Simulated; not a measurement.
# Simulated STM of Ti(0001)-c(4x2)-Co, hcp site, part 2 of 2

Wanted: filled- and empty-state images of Ti(0001)-c(4x2)-Co, hcp site.

Plane-wave DFT, PBE-D3(BJ), built-in PAW (the session's first sound run).

So far, work function, upper face (eV): step 2 (relaxing the slab) 4.09.

## 3. Band densities for the images (continued)

Band density in the ca plane at fractional y = 0.315, with atoms of Ti and Co within 0.2 Å of it.

Values in Å⁻³, 9 rows by 16 columns, each cell a mean:
```
0.21 0.05 0.02 0.02 0.04 0.08 0.02 0.02 0.01 0.00 0.00 0.00 0.00 0.00 0.00 0.00
0.04 0.02 0.02 0.02 0.01 0.01 0.02 0.02 0.01 0.01 0.00 0.00 0.00 0.00 0.00 0.00
0.04 0.02 0.02 0.02 0.01 0.01 0.02 0.02 0.01 0.01 0.00 0.00 0.00 0.00 0.00 0.00
0.16 0.05 0.02 0.02 0.05 0.08 0.03 0.01 0.07 0.06 0.00 0.00 0.00 0.00 0.00 0.00
0.33 0.09 0.02 0.02 0.10 0.16 0.03 0.01 0.31 0.16 0.00 0.00 0.00 0.00 0.00 0.00
0.09 0.03 0.02 0.02 0.03 0.04 0.03 0.01 0.03 0.03 0.00 0.00 0.00 0.00 0.00 0.00
0.03 0.01 0.02 0.02 0.01 0.01 0.01 0.02 0.01 0.01 0.00 0.00 0.00 0.00 0.00 0.00
0.07 0.02 0.02 0.02 0.02 0.02 0.02 0.02 0.01 0.00 0.00 0.00 0.00 0.00 0.00 0.00
0.28 0.06 0.02 0.02 0.05 0.12 0.02 0.02 0.01 0.00 0.00 0.00 0.00 0.00 0.00 0.00
```
Columns run along c (16.0 Å, from fractional 0.31 to 0.92 of the cell), rows up along a (5.9 Å). Atoms in or near the plane, at fractional coordinates: Ti at (0.32, 0.00), Ti at (0.32, 0.50), Ti at (0.50, 0.00), Ti at (0.49, 0.50), Co at (0.64, 0.50).

By hand: a state at energy E under a flat barrier decays with κ = 0.512 √(barrier in eV) Å⁻¹. For the window at +0.1 V the mean barrier is 4.08 − (+0.05) = 4.03 eV, so κ = 1.03 Å⁻¹ for states at the zone centre; the fit gives 1.09 Å⁻¹. It is larger, as for states with momentum along the surface, which decay faster.

Over the biases and setpoints the corrugation runs from 0.14 to 0.73 Å.

## 4. Varying the input

A run with a changed input: it repeats the earlier run that gave the images with kpoints.mp_grid.grid from [10, 12, 1] to [3, 3, 1]; its output block differs too.

Contents of input.yaml:

```yaml
crystal:
  lattice:
    - [5.9, 0.0, 0.0]
    - [0.0, 5.1095498823, 0.0]
    - [0.0, 0.0, 26.3945888872]
  atoms:
    - { symbol: Ti, position: [0.0, 0.33333333, 0.3220357035] }
    - { symbol: Ti, position: [0.25, 0.83333333, 0.3220357035] }
    - { symbol: Ti, position: [0.5, 0.33333333, 0.3220357035] }
    - { symbol: Ti, position: [0.75, 0.83333333, 0.3220357035] }
    - { symbol: Ti, position: [0.0, 0.0, 0.4107773774] }
    - { symbol: Ti, position: [0.25, 0.5, 0.4107773774] }
    - { symbol: Ti, position: [0.5, 0.0, 0.4107773774] }
    - { symbol: Ti, position: [0.75, 0.5, 0.4107773774] }
    - { symbol: Ti, position: [0.0, 0.3147863466, 0.4998538983] }
    - { symbol: Ti, position: [0.2349485222, 0.8305850225, 0.4989519278] }
    - { symbol: Ti, position: [0.5, 0.351017836, 0.4949096198] }
    - { symbol: Ti, position: [0.7650514778, 0.8305850225, 0.4989519278] }
    - { symbol: Ti, position: [0.0, 0.0019671644, 0.5870638081] }
    - { symbol: Ti, position: [0.2577020226, 0.4922786693, 0.5808992082] }
    - { symbol: Ti, position: [0.5, 0.0051011844, 0.5764403297] }
    - { symbol: Ti, position: [0.7422979774, 0.4922786693, 0.5808992082] }
    - { symbol: Co, position: [0.5, 0.2853661367, 0.640091768], spin: 2.0 }
magnetization:
  spin_polarized: true
kpoints:
  mp_grid: { grid: [3, 3, 1] }
hamiltonian:
  xc: pbe
  dispersion: d3bj
scf:
  occupations: { method: fermi_dirac, width: 0.05 }
  convergence: { dr2_threshold: 1.0e-09 }
  n_extra_bands: 33
efield:
  axis: 3
  dipole_correction: true
  ramp_position: 0.97
  ramp_width: 0.06
output:
  band_densities: [{ e_range: [-0.5, 0] }, { e_range: [0, 0.5] }]
  write_potential: true
  write_density: true
  volumetric_format: npy
```

Command:

```sh
$ dft run input.yaml --threads 4 --pin off --max-ram 12288MiB --backend cpu --events-out ev --progress --plain --runs-dir out
```

The job ended after 5.1 min (4 threads of Arm Neoverse V2, shared host; peak memory 2.9 GiB; 19 min of CPU time).

| quantity | this run | earlier run | difference |
| --- | --- | --- | --- |
| work function, upper face (eV) | 4.079 | 4.078 | 0.0016 |
| work function, lower face (eV) | 4.192 | 4.213 | -0.021 |
| dipole along the normal (e·Å) | 0.01886 | 0.02261 | -0.0038 |
| total moment (μB) | -4.059 | -3.923 | -0.14 |
| decay constant at -0.5 V (Å⁻¹) | 1.142 | 1.128 | 0.013 |
| corrugation at -0.5 V, setpoint from 3.5 Å (Å) | 0.2834 | 0.3248 | -0.041 |
| corrugation at -0.5 V, setpoint from 3.5 Å, polarised tip (Å) | 0.2747 | 0.3362 | -0.061 |
| decay constant at +0.5 V (Å⁻¹) | 1.046 | 1.041 | 0.0051 |
| corrugation at +0.5 V, setpoint from 3.5 Å (Å) | 0.4298 | 0.3887 | 0.041 |

What moves beyond 0.01 in its unit (for the dipole 0.5 % and 5e-5 e·Å, for corrugations under 0.1 Å a tenth of their size): dipole along the normal (-0.00376 e·Å), total moment (-0.136 μB), corrugation at -0.5 V, setpoint from 3.5 Å, polarised tip (-0.0615 Å), corrugation at -0.5 V, setpoint from 3.5 Å (-0.0414 Å) and corrugation at +0.5 V, setpoint from 3.5 Å (+0.0411 Å), among others.

The change shows in the results, which are not taken further.

## 5. Varying the input

Another changed input: it repeats the earlier run that gave the images with kpoints.mp_grid.grid from [10, 12, 1] to [5, 6, 1], scf.occupations.method from fermi_dirac to methfessel_paxton and scf.occupations.width from 0.05 to 0.1; its output block differs too.

input.yaml: that of step 4 with these lines changed.

```diff
@@ -26,3 +26,3 @@
 kpoints:
-  mp_grid: { grid: [3, 3, 1] }
+  mp_grid: { grid: [5, 6, 1] }
 hamiltonian:
@@ -31,3 +31,3 @@
 scf:
-  occupations: { method: fermi_dirac, width: 0.05 }
+  occupations: { method: methfessel_paxton, width: 0.1 }
   convergence: { dr2_threshold: 1.0e-09 }
```

Run time: 14 min. Hardware: 4 threads; peak memory 5.5 GiB.

| quantity | this run | earlier run | difference |
| --- | --- | --- | --- |
| work function, upper face (eV) | 4.068 | 4.078 | -0.010 |
| work function, lower face (eV) | 4.217 | 4.213 | 0.0039 |
| dipole along the normal (e·Å) | 0.02492 | 0.02261 | 0.0023 |
| total moment (μB) | 3.920 | -3.923 | 7.8 |
| decay constant at -0.5 V (Å⁻¹) | 1.126 | 1.128 | -0.0023 |
| corrugation at -0.5 V, setpoint from 3.5 Å (Å) | 0.3255 | 0.3248 | 6.1e-4 |
| corrugation at -0.5 V, setpoint from 3.5 Å, polarised tip (Å) | 0.3044 | 0.3362 | -0.032 |
| decay constant at +0.5 V (Å⁻¹) | 1.048 | 1.041 | 0.0063 |
| corrugation at +0.5 V, setpoint from 3.5 Å (Å) | 0.4109 | 0.3887 | 0.022 |

What moves beyond 0.01 in its unit (for the dipole 0.5 % and 5e-5 e·Å, for corrugations under 0.1 Å a tenth of their size): total moment (+7.84 μB), dipole along the normal (+0.00231 e·Å), corrugation at -0.5 V, setpoint from 3.5 Å, polarised tip (-0.0318 Å), corrugation at +0.5 V, setpoint from 3.5 Å (+0.0222 Å) and work function, upper face (-0.01 eV).

The change shows in the results, which are not taken further.

## 6. Results

| Property | Result |
| --- | --- |
| work function | 4.08 eV |
| filled states, sample bias -0.1 V, setpoint the mean density at 3.5 Å | corrugation 0.14 Å, highest 1.5 Å off the nearest upper atom (Co) |
| filled states, sample bias -0.5 V, setpoint the mean density at 3.5 Å | corrugation 0.32 Å, highest over Co |
| filled states, sample bias -1 V, setpoint the mean density at 3.5 Å | corrugation 0.38 Å, highest over Co |
| empty states, sample bias +0.1 V, setpoint the mean density at 3.5 Å | corrugation 0.21 Å, highest 1.5 Å off the nearest upper atom (Co) |
| empty states, sample bias +0.5 V, setpoint the mean density at 3.5 Å | corrugation 0.39 Å, highest over Co |
| empty states, sample bias +1 V, setpoint the mean density at 3.5 Å | corrugation 0.73 Å, highest over Co |

In words: The bright spots lie over a site between the upper atoms or, by bias and height, over Co in the filled states and over a site between the upper atoms or, by bias and height, over Co in the empty states, with corrugations from 0.14 to 0.73 Å. Between 3 and 5 Å the density falls as exp(−2κz) with κ from 1.00 to 1.15 Å⁻¹, so the current drops by a factor of 7.3 to 9.9 per ångström. A spin-polarised tip changes the corrugation; over all biases run the largest change is from 0.14 to 0.15 Å. Windows of 0.1 eV or less hold few states of the mesh, so their images are sensitive to sampling. The Tersoff-Hamann model takes an s-wave tip and leaves out forces between tip and sample. The in-plane cell was held at the value typed in, not relaxed. The magnetic order is the one reached from the typed start; other orders were not compared.

[Logs are printed without paths, hosts, clocks, repeated set-up lines and the standing remarks that a program may print on its own settings, such as how far it seeks lower states.]

[Hosts, paths, dates, database ids (printed as entryN), source tags and the programs' standing remarks are cut or masked in the printed files.]
